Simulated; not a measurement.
An input for the program (GeH/GeH (chair multilayer)):

```yaml
crystal:
  lattice:
    - [4.0468565265, 0.0, 0.0]
    - [-2.0234282633, 3.5046805574, 0.0]
    - [0.0, 0.0, 40.6]
  atoms:
    - { symbol: Ge, position: [0.3333333333, 0.6666666667, 0.4493656809] }
    - { symbol: Ge, position: [0.6666666667, 0.3333333333, 0.4312639235] }
    - { symbol: H, position: [0.3333333333, 0.6666666667, 0.4874590013] }
    - { symbol: H, position: [0.6666666667, 0.3333333333, 0.3930794254] }
    - { symbol: Ge, position: [0.3333333333, 0.6666666667, 0.5687360765] }
    - { symbol: Ge, position: [0.6666666667, 0.3333333333, 0.5506343191] }
    - { symbol: H, position: [0.3333333333, 0.6666666667, 0.6069205746] }
    - { symbol: H, position: [0.6666666667, 0.3333333333, 0.5125409987] }
  periodic: [true, true, false]
kpoints:
  mp_grid: { grid: [3, 3, 1] }
  band_path:
    path: [[0.0, 0.0, 0.0], [0.5, 0.0, 0.0], [0.3333333333, 0.3333333333, 0.0]]
    npoints: 1
hamiltonian:
  xc: hse06
  pseudopotentials: { kind: paw, paw: { folder: soft_1 } }
scf:
  occupations: { method: fixed }
  n_extra_bands: 6
output:
  eigenvalues: true
```

```sh
dft run input.yaml --threads 4 --pin off --max-ram 17510MiB --backend cpu --events-out ev --progress --plain --runs-dir out
```

Question: How long will it take on 4 threads of AMD EPYC 9R45, shared host, and how much memory?

It took 32 s; on shared hardware allow 16 s to 65 s. Peak host memory was 4.3 GiB. The sizes that set the cost: 11295 plane waves a state, 3 irreducible k points and 17 SCF cycles.

Exact exchange couples every pair of k points and filled bands, so it costs far more than a semilocal run.

[Paths, hosts, dates, memory and timing lines, banners, echoed tables and standing remarks are left out of the program output.]

[Logs are printed without paths, hosts, clocks, repeated set-up lines and the standing remarks that a program may print on its own settings, such as how far it seeks lower states.]

[Runs of the session that timed out or met a known fault of the program may be left out.]

[Cells called generated may have been cut or substituted from an entry of the Crystallography Open Database or the Materials Project.]

[Hosts, paths, dates, database ids (printed as entryN), source tags and the programs' standing remarks are cut or masked in the printed files.]
